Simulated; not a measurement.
```
! title: Mo wire along [111], 13 atoms a period: bands along the axis
! method: DFT PBE, plane waves, PAW; relaxation of a wire's period; PAW set soft_1 (and 1 further level or step)
! program: unnamed code
! settings of one run: cutoff 420 eV, 1×1×30 k-mesh, Fermi-Dirac occupations, smearing width 0.05 eV, PAW set soft 1
! cost: 2 runs, 4.6 min in all on 4 threads of Arm Neoverse V1, shared host (the runs of this entry)
! notes: Values taken over the cell’s volume include its vacuum.
! cell length, PBE: 2.640 Å
! ballistic conductance by band crossings, a lower bound, PBE: 18 G₀
CELL_PARAMETERS angstrom
15.73800 0.00000 0.00000
0.00000 14.54000 0.00000
0.00000 0.00000 2.64031
ATOMIC_POSITIONS crystal
Mo 0.23008 0.50001 0.00000
Mo 0.36509 0.75312 0.00139
Mo 0.49999 0.50001 0.00000
Mo 0.63490 0.75312 0.00139
Mo 0.35283 0.40803 0.30549
Mo 0.49999 0.68389 0.30743
Mo 0.64716 0.40803 0.30549
Mo 0.35283 0.59200 0.69451
Mo 0.49999 0.31614 0.69257
Mo 0.64716 0.59200 0.69451
Mo 0.36509 0.24691 0.99861
Mo 0.63490 0.24691 0.99861
Mo 0.76991 0.50001 0.00000
```

[Logs are printed without paths, hosts, clocks, repeated set-up lines and the standing remarks that a program may print on its own settings, such as how far it seeks lower states.]

[Hosts, paths, dates, database ids (printed as entryN), source tags and the programs' standing remarks are cut or masked in the printed files.]
